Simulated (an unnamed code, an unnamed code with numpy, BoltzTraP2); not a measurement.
# Sr2TeSe (invented, started as CuAu-ordered zincblende): band edges, effective masses and transport, part 3 of 3

Wanted: the gap, valleys, effective masses and constant-relaxation-time transport of Sr2TeSe (invented, started as CuAu-ordered zincblende).

unnamed code; DFT PBEsol, scalar-relativistic, plane waves, PAW.

So far, gap on the ground-state mesh (eV): step 2 (a first look on a coarse mesh) 2.30; step 3 (rough relaxation) 2.33; step 4 (relaxation) 2.29; step 5 (tighter thresholds) 2.33; step 7 (curvature at the band edges) 2.33.

## 8. Transport from the interpolated bands

The bands are interpolated by star functions and summed on a fine mesh. With rigid bands and one relaxation time τ, the Seebeck coefficient is free of τ and the conductivities scale with it.

This step: DFT PBEsol, scalar-relativistic, plane waves, PAW (unnamed code with numpy post-processing).

Numbers from this step:

* hole density-of-states mass at 300 K: 10.7 m_e, all valleys
* electron density-of-states mass at 300 K: 0.348 m_e, all valleys; rough where light
* gap used: 2.326 eV

Rigid bands, constant relaxation time; rows that the mesh does not resolve are left out; y agrees with x. Transport, by row, the first 40 of 48 rows:

| T (K) | doping (cm^-3, + holes) | mu - E_VBM (eV) | S x (uV/K) | S z (uV/K) | sigma/tau x (1/(Ω m s)) | sigma/tau z (1/(Ω m s)) | kappa_e/tau x (W/(m K s)) | kappa_e/tau z (W/(m K s)) | S² sigma/tau x (W/(m K² s)) | S² sigma/tau z (W/(m K² s)) | R_H, B along z (cm³/C) | Lorenz number (1e-8 V²/K²) | conductivity mass (m_e) | minority/majority carriers | mean S with tau ~ 1/DOS (uV/K) |
| --- | --- | --- | --- | --- | --- | --- | --- | --- | --- | --- | --- | --- | --- | --- | --- |
| 300 | -1.00e21 | 2.926 | -30.6 | -32.6 | 2.53e19 | 5.10e19 | 1.94e14 | 3.86e14 | 2.36e10 | 5.43e10 | -0.00594 | 2.54 | 0.832 | 6.10e-50 | 32.9 |
| 300 | -3.00e20 | 2.715 | -22.2 | -29.8 | 1.34e19 | 2.25e19 | 9.64e13 | 1.64e14 | 6.59e9 | 2.00e10 | -0.021 | 2.41 | 0.514 | 7.10e-46 | -1.6 |
| 300 | -1.00e20 | 2.532 | -47.4 | -53.1 | 5.96e18 | 8.50e18 | 4.12e13 | 5.97e13 | 1.34e10 | 2.40e10 | -0.0628 | 2.32 | 0.414 | 2.50e-42 | -22.7 |
| 300 | -3.00e19 | 2.418 | -99.2 | -104.1 | 2.04e18 | 2.69e18 | 1.29e13 | 1.74e13 | 2.01e10 | 2.91e10 | -0.208 | 2.13 | 0.375 | 7.00e-40 | -67.1 |
| 300 | -1.00e19 | 2.36 | -170.6 | -175 | 7.12e17 | 9.11e17 | 4.13e12 | 5.48e12 | 2.07e10 | 2.79e10 | -0.624 | 1.96 | 0.362 | 2.00e-38 | -129.2 |
| 300 | -3.00e18 | 2.317 | -264.8 | -268.6 | 2.17e17 | 2.75e17 | 1.20e12 | 1.59e12 | 1.52e10 | 1.99e10 | -2.08 | 1.87 | 0.358 | 3.50e-37 | -217.5 |
| 300 | -1.00e18 | 2.285 | -356.7 | -360.1 | 7.25e16 | 9.19e16 | 3.95e11 | 5.22e11 | 9.22e9 | 1.19e10 | -6.25 | 1.85 | 0.357 | 3.50e-36 | -307.1 |
| 300 | -1.00e17 | 2.224 | -553.8 | -557.1 | 7.26e15 | 9.20e15 | 3.92e10 | 5.19e10 | 2.23e9 | 2.85e9 | -62.6 | 1.83 | 0.356 | 3.80e-34 | -503.2 |
| 300 | 1.00e17 | 0.2346 | 985 | 948.5 | 1.03e15 | 1.64e14 | 3.59e9 | 6.18e8 | 1.00e9 | 1.47e8 | 8.42 | 1.16 | 3.79 | 3.80e-34 | 964 |
| 300 | 1.00e18 | 0.175 | 786.6 | 750.1 | 1.03e16 | 1.64e15 | 3.59e10 | 6.18e9 | 6.40e9 | 9.21e8 | 0.842 | 1.16 | 3.79 | 3.80e-36 | 765.6 |
| 300 | 3.00e18 | 0.1466 | 691.9 | 655.5 | 3.10e16 | 4.91e15 | 1.08e11 | 1.85e10 | 1.49e10 | 2.11e9 | 0.28 | 1.16 | 3.79 | 4.20e-37 | 671 |
| 300 | 1.00e19 | 0.1154 | 588.1 | 551.8 | 1.03e17 | 1.63e16 | 3.59e11 | 6.18e10 | 3.58e10 | 4.97e9 | 0.084 | 1.16 | 3.79 | 3.80e-38 | 567.3 |
| 300 | 3.00e19 | 0.0868 | 493.4 | 457.2 | 3.10e17 | 4.88e16 | 1.08e12 | 1.85e11 | 7.56e10 | 1.02e10 | 0.0279 | 1.16 | 3.79 | 4.20e-39 | 473 |
| 300 | 1.00e20 | 0.055 | 389.6 | 353.9 | 1.04e18 | 1.61e17 | 3.59e12 | 6.18e11 | 1.57e11 | 2.02e10 | 0.00824 | 1.16 | 3.79 | 3.70e-40 | 370.3 |
| 300 | 3.00e20 | 0.0246 | 294.5 | 260.6 | 3.11e18 | 4.68e17 | 1.08e13 | 1.86e12 | 2.69e11 | 3.17e10 | 0.00264 | 1.17 | 3.8 | 3.80e-41 | 278.4 |
| 300 | 1.00e21 | -0.0136 | 188.9 | 161.7 | 1.03e19 | 1.40e18 | 3.62e13 | 6.27e12 | 3.68e11 | 3.66e10 | 7.08e-4 | 1.19 | 3.84 | 2.60e-42 | 181.8 |
| 600 | -1.00e21 | 2.906 | -56.3 | -60.9 | 2.51e19 | 4.98e19 | 4.08e14 | 7.71e14 | 7.95e10 | 1.85e11 | -0.00581 | 2.64 | 0.845 | 8.80e-25 | 51.7 |
| 600 | -3.00e20 | 2.698 | -50.1 | -63.7 | 1.28e19 | 2.17e19 | 1.87e14 | 3.25e14 | 3.22e10 | 8.82e10 | -0.0216 | 2.46 | 0.535 | 1.60e-22 | -0.7 |
| 600 | -1.00e20 | 2.518 | -91.1 | -102.5 | 5.66e18 | 8.28e18 | 7.06e13 | 1.10e14 | 4.70e10 | 8.69e10 | -0.0637 | 2.14 | 0.431 | 1.60e-20 | -49.3 |
| 600 | -3.00e19 | 2.393 | -166.9 | -176.6 | 1.91e18 | 2.61e18 | 2.15e13 | 3.19e13 | 5.31e10 | 8.14e10 | -0.211 | 1.94 | 0.395 | 6.00e-19 | -121.5 |
| 600 | -1.00e19 | 2.315 | -251.7 | -260.8 | 6.58e17 | 8.83e17 | 7.08e12 | 1.03e13 | 4.17e10 | 6.00e10 | -0.631 | 1.86 | 0.384 | 8.10e-18 | -203.1 |
| 600 | -3.00e18 | 2.245 | -351.7 | -360.5 | 2.00e17 | 2.66e17 | 2.11e12 | 3.06e12 | 2.48e10 | 3.46e10 | -2.1 | 1.82 | 0.381 | 1.00e-16 | -301.5 |
| 600 | -1.00e18 | 2.186 | -445.3 | -454 | 6.69e16 | 8.89e16 | 7.00e11 | 1.02e12 | 1.33e10 | 1.83e10 | -6.31 | 1.81 | 0.38 | 9.80e-16 | -394.5 |
| 600 | -1.00e17 | 2.066 | -643.3 | -651.9 | 6.70e15 | 8.89e15 | 6.99e10 | 1.02e11 | 2.77e9 | 3.78e9 | -63.1 | 1.8 | 0.379 | 1.00e-13 | -592.2 |
| 600 | 1.00e17 | 0.5182 | 1020 | 1043 | 8.43e14 | 1.22e14 | 4.19e9 | 1.57e9 | 8.77e8 | 1.33e8 | 11.2 | 0.918 | 4.67 | 1.00e-13 | 1014 |
| 600 | 1.00e18 | 0.3992 | 821 | 844.8 | 8.43e15 | 1.22e15 | 4.19e10 | 1.57e10 | 5.69e9 | 8.69e8 | 1.12 | 0.918 | 4.67 | 1.00e-15 | 815.8 |
| 600 | 3.00e18 | 0.3424 | 726.4 | 750.1 | 2.53e16 | 3.65e15 | 1.26e11 | 4.72e10 | 1.33e10 | 2.06e9 | 0.372 | 0.918 | 4.67 | 1.10e-16 | 721.2 |
| 600 | 1.00e19 | 0.28 | 622.6 | 646.4 | 8.43e16 | 1.22e16 | 4.19e11 | 1.58e11 | 3.27e10 | 5.09e9 | 0.112 | 0.919 | 4.68 | 1.00e-17 | 617.4 |
| 600 | 3.00e19 | 0.2231 | 527.8 | 551.9 | 2.53e17 | 3.65e16 | 1.26e12 | 4.73e11 | 7.04e10 | 1.11e10 | 0.0373 | 0.92 | 4.68 | 1.10e-18 | 522.7 |
| 600 | 1.00e20 | 0.1602 | 423.9 | 448.7 | 8.40e17 | 1.21e17 | 4.20e12 | 1.58e12 | 1.51e11 | 2.44e10 | 0.0112 | 0.924 | 4.69 | 9.90e-20 | 418.9 |
| 600 | 3.00e20 | 0.1016 | 328.5 | 355.5 | 2.50e18 | 3.59e17 | 1.27e13 | 4.78e12 | 2.70e11 | 4.54e10 | 0.00379 | 0.937 | 4.73 | 1.10e-20 | 323.9 |
| 600 | 1.00e21 | 0.033 | 222.4 | 257.4 | 8.08e18 | 1.15e18 | 4.30e13 | 1.64e13 | 4.00e11 | 7.65e10 | 0.0012 | 0.985 | 4.88 | 8.40e-22 | 219 |
| 900 | -1.00e21 | 2.877 | -81.4 | -86.3 | 2.46e19 | 4.80e19 | 6.15e14 | 1.09e15 | 1.63e11 | 3.58e11 | -0.00576 | 2.65 | 0.869 | 2.90e-16 | 43.3 |
| 900 | -3.00e20 | 2.665 | -85.9 | -102.6 | 1.19e19 | 2.02e19 | 2.69e14 | 4.68e14 | 8.76e10 | 2.13e11 | -0.0225 | 2.54 | 0.577 | 1.50e-14 | -11.1 |
| 900 | -1.00e20 | 2.49 | -133.2 | -149.6 | 5.16e18 | 7.82e18 | 9.66e13 | 1.61e14 | 9.15e10 | 1.75e11 | -0.066 | 2.17 | 0.466 | 4.30e-13 | -75.7 |
| 900 | -3.00e19 | 2.349 | -217 | -231.9 | 1.72e18 | 2.48e18 | 2.91e13 | 4.72e13 | 8.13e10 | 1.33e11 | -0.217 | 1.98 | 0.428 | 8.80e-12 | -161.4 |
| 900 | -1.00e19 | 2.248 | -305.4 | -319.8 | 5.94e17 | 8.38e17 | 9.65e12 | 1.55e13 | 5.54e10 | 8.57e10 | -0.649 | 1.91 | 0.417 | 9.70e-11 | -249.5 |
| 900 | -3.00e18 | 2.149 | -406.9 | -421 | 1.80e17 | 2.53e17 | 2.89e12 | 4.63e12 | 2.99e10 | 4.48e10 | -2.16 | 1.89 | 0.413 | 1.20e-9 | -350.6 |
| 900 | -1.00e18 | 2.062 | -500.9 | -515 | 6.03e16 | 8.44e16 | 9.62e11 | 1.54e12 | 1.51e10 | 2.24e10 | -6.48 | 1.88 | 0.412 | 1.10e-8 | -444.5 |
| 900 | -1.00e17 | 1.883 | -699.1 | -713.1 | 6.04e15 | 8.44e15 | 9.62e10 | 1.54e11 | 2.95e9 | 4.29e9 | -64.7 | 1.87 | 0.412 | 1.10e-6 | -642.6 |

Mean of the diagonal. Seebeck coefficient against p-type doping:

| p-type doping (cm^-3) | 300 K (μV/K) | 600 K (μV/K) | 900 K (μV/K) |
| --- | --- | --- | --- |
| 1.0e17 | 973 | 1027 | 1068 |
| 1.0e18 | 774 | 829 | 870 |
| 3.0e18 | 680 | 734 | 775 |
| 1.0e19 | 576 | 630 | 671 |
| 3.0e19 | 481 | 536 | 576 |
| 1.0e20 | 378 | 432 | 473 |
| 3.0e20 | 283 | 338 | 378 |
| 1.0e21 | 180 | 234 | 275 |

The density of states has structure finer than the step of the table below, so its rows give means over 0.2 eV, whole bins alone (the curve runs from -1.5 to 3.82 eV). Peaks (eV: height): -1.18: 12.3, -1.00: 12.1, -0.62: 18.8, -0.40: 14.5, -0.30: 21.5, -0.20: 15.2, -0.06: 11.3.

The density of states by energy, zero at the valence-band maximum; means over each step:

| energy (eV) | density of states (states/eV/cell) |
| --- | --- |
| -1.4 | 1.43 |
| -1.2 | 10.2 |
| -1.0 | 7.39 |
| -0.8 | 4.26 |
| -0.6 | 7.89 |
| -0.4 | 11.9 |
| -0.2 | 12.5 |
| 0.0 | 4.45 |
| 0.2 | 0 |
| 0.4 | 0 |
| 0.6 | 0 |
| 0.8 | 0 |
| 1.0 | 0 |
| 1.2 | 0 |
| 1.4 | 0 |
| 1.6 | 0 |
| 1.8 | 0 |
| 2.0 | 0 |
| 2.2 | 0 |
| 2.4 | 0.0664 |
| 2.6 | 0.180 |
| 2.8 | 0.449 |
| 3.0 | 1.87 |
| 3.2 | 2.56 |
| 3.4 | 2.95 |
| 3.6 | 2.91 |

Settings: bands on 12×12×8 points, 922 star functions (5 a point), sums on 70×70×50; no shift of the gap.

The thermal density-of-states mass of electrons, 0.35 mₑ, agrees with 0.34 mₑ from the curvature and the valley count.

## 9. The same bands in BoltzTraP2

BoltzTraP2 reads the same dense bands, as an independent check.

This step: DFT PBEsol, scalar-relativistic, plane waves, PAW; rigid bands, constant relaxation time (BoltzTraP2 26.3.1).

Started as:

```
$ btp2 -vv -n 2 interpolate -m 3 -e -0.11 -E 0.11 boltztrap.boltztrap
$ btp2 -vv -n 2 integrate interpolation.bt2 200:900:200
```

Numbers of over 12 decimals in the logs are rounded to 6 here.

Log:

```text
[... loader messages cut ...]
INFO    │ successfully loaded a VASP calculation
INFO    │ Fermi energy: 0.166456
INFO    │ Number of independent second-order linear response tensors: 2
INFO    │ Nvalence (before BANDANA) = 52.0
INFO    │ BANDANA output
INFO    │ 20 0.071234 0.085197 True
INFO    │ 21 0.071234 0.100922 True
INFO    │ 22 0.093713 0.115218 True
INFO    │ 23 0.098986 0.116860 True
INFO    │ 24 0.104455 0.122285 True
INFO    │ 25 0.114938 0.123718 True
INFO    │ 26 0.209194 0.278987 True
INFO    │ 27 0.239129 0.287503 True
INFO    │ Nvalence (after BANDANA chops off low and high lying bands) = 12.0
INFO    │ there are 140 irreducible k points in the input
INFO    │ 420 irreducible k points have been requested
INFO    │ 16 unique rotations
INFO    │ 6720 total k points in the sphere
INFO    │ 547 irreducible k points have been generated
INFO    │ the interpolation took 0.0387 s
INFO    │ about to save the results to <dir>
INFO    │ saving the results took 0.0209 s
INFO    │ successfully loaded a BT2 calculation
INFO    │ Fermi energy: 0.166456
INFO    │ sucessfully loaded interpolation.bt2
INFO    │ rebuilding the bands took 0.0988 s
INFO    │ computing the DOS took 0.0467 s
INFO    │ smoothing the DOS took 0.000664 s
INFO    │ Temperatures: [200. 400. 600. 800.]
INFO    │ Fermi level from DFT: 0.166456
INFO    │ Refined Fermi level: 0.166391
INFO    │ Intrinsic chemical potential for each T: [0.16639147 0.16639147 0.16639147 0.16639147]
INFO    │ Chemical potentials: [0.09456492 0.09488134 0.09519776 0.09551417 0.09583059 0.096147
INFO    │  ...
INFO    │ computing the FD moments took 0.177 s
INFO    │ trace output file: interpolation.trace
INFO    │ conductivity/seebeck output file: interpolation.condtens
INFO    │ Hall coefficient output file: interpolation.halltens
INFO    │ JSON output file: interpolation.btj
```

Wall time 3.2 s (2 threads of Arm Neoverse V2, shared host); peak memory 0.85 GiB; 3.3 s of CPU time.

Resolved: 1.6 or more steps of the interpolation mesh to the thermal or Fermi wavevector, and some 400 points in the thermal shell; interpolated between the rows of .condtens and .halltens to the stated doping; y agrees with x. Transport, by row, the first 40 of 48 rows:

| T (K) | doping (cm^-3, + holes) | mu - E_VBM (eV) | S x (uV/K) | S z (uV/K) | sigma/tau x (1/(Ω m s)) | sigma/tau z (1/(Ω m s)) | kappa_e/tau x (W/(m K s)) | kappa_e/tau z (W/(m K s)) | R_H xyz, B along z (cm³/C) | resolved by the mesh |
| --- | --- | --- | --- | --- | --- | --- | --- | --- | --- | --- |
| 200 | -1.00e21 | 2.931 | -17.2 | -39.1 | 2.55e19 | 5.33e19 | 1.26e14 | 2.33e14 | -0.0061 | no |
| 200 | -3.00e20 | 2.72 | -28.2 | -42.5 | 1.29e19 | 2.14e19 | 6.74e13 | 9.87e13 | -0.0221 | no |
| 200 | -1.00e20 | 2.534 | -17.9 | -39.5 | 6.62e18 | 7.68e18 | 2.47e13 | 4.12e13 | -0.0573 | no |
| 200 | -3.00e19 | 2.422 | -64.7 | -107.6 | 2.34e18 | 2.59e18 | 8.04e12 | 1.11e13 | -0.184 | no |
| 200 | -1.00e19 | 2.368 | -129.8 | -112.6 | 7.16e17 | 9.14e17 | 3.31e12 | 3.96e12 | -0.631 | no |
| 200 | -1.00e18 | 2.311 | -307.6 | -331.3 | 7.72e16 | 8.62e16 | 2.62e11 | 2.26e11 | -6 | no |
| 200 | 1.00e18 | 0.1063 | 756.8 | 707.5 | 1.04e16 | 2.02e15 | 3.25e10 | 5.09e9 | 0.973 | yes |
| 200 | 1.00e19 | 0.0666 | 558.5 | 509.3 | 1.05e17 | 2.01e16 | 3.25e11 | 5.11e10 | 0.0969 | yes |
| 200 | 3.00e19 | 0.0474 | 464 | 414.9 | 3.14e17 | 6.01e16 | 9.76e11 | 1.53e11 | 0.032 | yes |
| 200 | 1.00e20 | 0.0258 | 360.9 | 312.2 | 1.05e18 | 1.97e17 | 3.25e12 | 5.07e11 | 0.00925 | yes |
| 200 | 3.00e20 | 0.0044 | 267.7 | 220.4 | 3.19e18 | 5.65e17 | 9.70e12 | 1.50e12 | 0.00279 | yes |
| 200 | 1.00e21 | -0.0243 | 166.2 | 124.7 | 1.09e19 | 1.62e18 | 3.21e13 | 4.81e12 | 6.21e-4 | yes |
| 400 | -1.00e21 | 2.921 | -39 | -48 | 2.53e19 | 5.05e19 | 2.66e14 | 5.12e14 | -0.00588 | yes |
| 400 | -3.00e20 | 2.712 | -31.3 | -47.9 | 1.32e19 | 2.14e19 | 1.29e14 | 2.23e14 | -0.0214 | no |
| 400 | -1.00e20 | 2.529 | -61.2 | -76.6 | 5.88e18 | 8.24e18 | 5.13e13 | 7.92e13 | -0.0631 | no |
| 400 | -3.00e19 | 2.411 | -120.5 | -135.5 | 2.03e18 | 2.66e18 | 1.60e13 | 2.09e13 | -0.206 | no |
| 400 | -1.00e19 | 2.347 | -202.1 | -211.9 | 7.10e17 | 8.82e17 | 5.13e12 | 7.09e12 | -0.612 | no |
| 400 | -1.00e18 | 2.255 | -392.5 | -403 | 7.25e16 | 8.84e16 | 5.02e11 | 6.60e11 | -6.1 | no |
| 400 | 1.00e18 | 0.2477 | 801 | 782.1 | 9.84e15 | 1.41e15 | 3.78e10 | 8.06e9 | 0.81 | yes |
| 400 | 1.00e19 | 0.1682 | 602.6 | 584.2 | 9.84e16 | 1.41e16 | 3.80e11 | 8.27e10 | 0.0809 | yes |
| 400 | 3.00e19 | 0.1302 | 507.8 | 489.7 | 2.95e17 | 4.21e16 | 1.14e12 | 2.49e11 | 0.0269 | yes |
| 400 | 1.00e20 | 0.088 | 403.8 | 386.4 | 9.82e17 | 1.39e17 | 3.81e12 | 8.32e11 | 0.00805 | yes |
| 400 | 3.00e20 | 0.0482 | 308.4 | 292.9 | 2.94e18 | 4.08e17 | 1.15e13 | 2.52e12 | 0.00266 | yes |
| 400 | 1.00e21 | 0 | 202 | 193.8 | 9.60e18 | 1.26e18 | 3.86e13 | 8.63e12 | 7.95e-4 | yes |
| 600 | -1.00e21 | 2.906 | -56.3 | -62 | 2.51e19 | 4.97e19 | 4.08e14 | 7.73e14 | -0.0058 | yes |
| 600 | -3.00e20 | 2.699 | -50.2 | -65.6 | 1.28e19 | 2.14e19 | 1.87e14 | 3.31e14 | -0.0217 | no |
| 600 | -1.00e20 | 2.518 | -91.1 | -103.9 | 5.62e18 | 8.27e18 | 7.06e13 | 1.10e14 | -0.0641 | no |
| 600 | -3.00e19 | 2.392 | -164.6 | -177.7 | 1.91e18 | 2.60e18 | 2.17e13 | 3.12e13 | -0.211 | no |
| 600 | -1.00e19 | 2.314 | -249.6 | -263 | 6.66e17 | 8.72e17 | 7.08e12 | 1.01e13 | -0.625 | no |
| 600 | -1.00e18 | 2.186 | -443.5 | -456.8 | 6.79e16 | 8.74e16 | 6.98e11 | 9.90e11 | -6.22 | no |
| 600 | 1.00e18 | 0.3993 | 820.8 | 844.7 | 8.45e15 | 1.22e15 | 4.19e10 | 1.56e10 | 1.07 | yes |
| 600 | 1.00e19 | 0.2802 | 622.3 | 646.5 | 8.45e16 | 1.22e16 | 4.21e11 | 1.58e11 | 0.107 | yes |
| 600 | 3.00e19 | 0.2232 | 527.6 | 552 | 2.53e17 | 3.64e16 | 1.26e12 | 4.73e11 | 0.0358 | yes |
| 600 | 1.00e20 | 0.1603 | 423.6 | 448.8 | 8.42e17 | 1.21e17 | 4.22e12 | 1.58e12 | 0.0108 | yes |
| 600 | 3.00e20 | 0.1017 | 328.3 | 355.7 | 2.50e18 | 3.59e17 | 1.27e13 | 4.78e12 | 0.00365 | yes |
| 600 | 1.00e21 | 0.0331 | 222.2 | 257.5 | 8.09e18 | 1.15e18 | 4.31e13 | 1.64e13 | 0.00116 | yes |
| 800 | -1.00e21 | 2.888 | -73 | -78.3 | 2.48e19 | 4.86e19 | 5.48e14 | 9.97e14 | -0.00576 | yes |
| 800 | -3.00e20 | 2.678 | -73.6 | -89.7 | 1.22e19 | 2.06e19 | 2.43e14 | 4.28e14 | -0.0222 | yes |
| 800 | -1.00e20 | 2.501 | -118.9 | -133.9 | 5.31e18 | 8.01e18 | 8.81e13 | 1.43e14 | -0.0654 | no |
| 800 | -3.00e19 | 2.365 | -199.6 | -214.9 | 1.79e18 | 2.52e18 | 2.67e13 | 4.14e13 | -0.215 | yes |

Where its mesh resolves the carriers it lies within 1 µV/K of the own sums, in the mean over directions.

## 10. Summary of results

| Property | Result |
| --- | --- |
| gap | 2.326 eV, indirect |
| valence-band maximum | X |
| conduction-band minimum | Γ |
| electron masses (mₑ) | 0.289, 0.361, 0.361 |
| hole masses (mₑ) | 1.95, 8.3, 12.7 |
| hole valleys | 2 |
| Seebeck coefficient at 300 K, n-type 1e19 cm⁻³ (x, y, z) | -171, -171, -175 µV/K |
| Seebeck coefficient at 300 K, p-type 1e19 cm⁻³ (x, y, z) | 588, 588, 552 µV/K |

**Reading.** Sr2TeSe (invented, started as CuAu-ordered zincblende) has an indirect gap of 2.33 eV at this level, from X to Γ, with conductivity masses of 0.33 mₑ (from the curvature) for electrons and 4.2 mₑ for holes. At 1e20 cm⁻³ and 300 K the power factor over τ is larger for holes, by a factor of 6.6; equal relaxation times are assumed, which favours heavy bands. BoltzTraP2 and the finer own interpolation differ by 0 µV/K in the median over 7 shared points, 0 at most. Between 1e17 and 1e18 cm⁻³ the Seebeck coefficient of holes falls by 198 µV/K, the (k/e) ln 10 = 198 µV/K a decade of a non-degenerate gas. At 300 K and 1e18 cm⁻³ the holes give a Lorenz number of 1.16e-8 V²/K², against 1.86e-8 for one parabolic band: bands that are flat along one direction or narrow against kT pull it down (1.49e-8 in two dimensions). Semilocal functionals usually give gaps that are too small, and light masses that are too light along with them. Spin–orbit coupling is left out, which can shift and split bands of the heavier elements. The structure was built on a prototype and is not known to exist; its stability against other structures was not tested.

[Launcher and loader lines and one remark on files are left out of these logs.]

[Logs are printed without paths, hosts, clocks, repeated set-up lines and the standing remarks that a program may print on its own settings, such as how far it seeks lower states.]

[Hosts, paths, dates, database ids (printed as entryN), source tags and the programs' standing remarks are cut or masked in the printed files.]
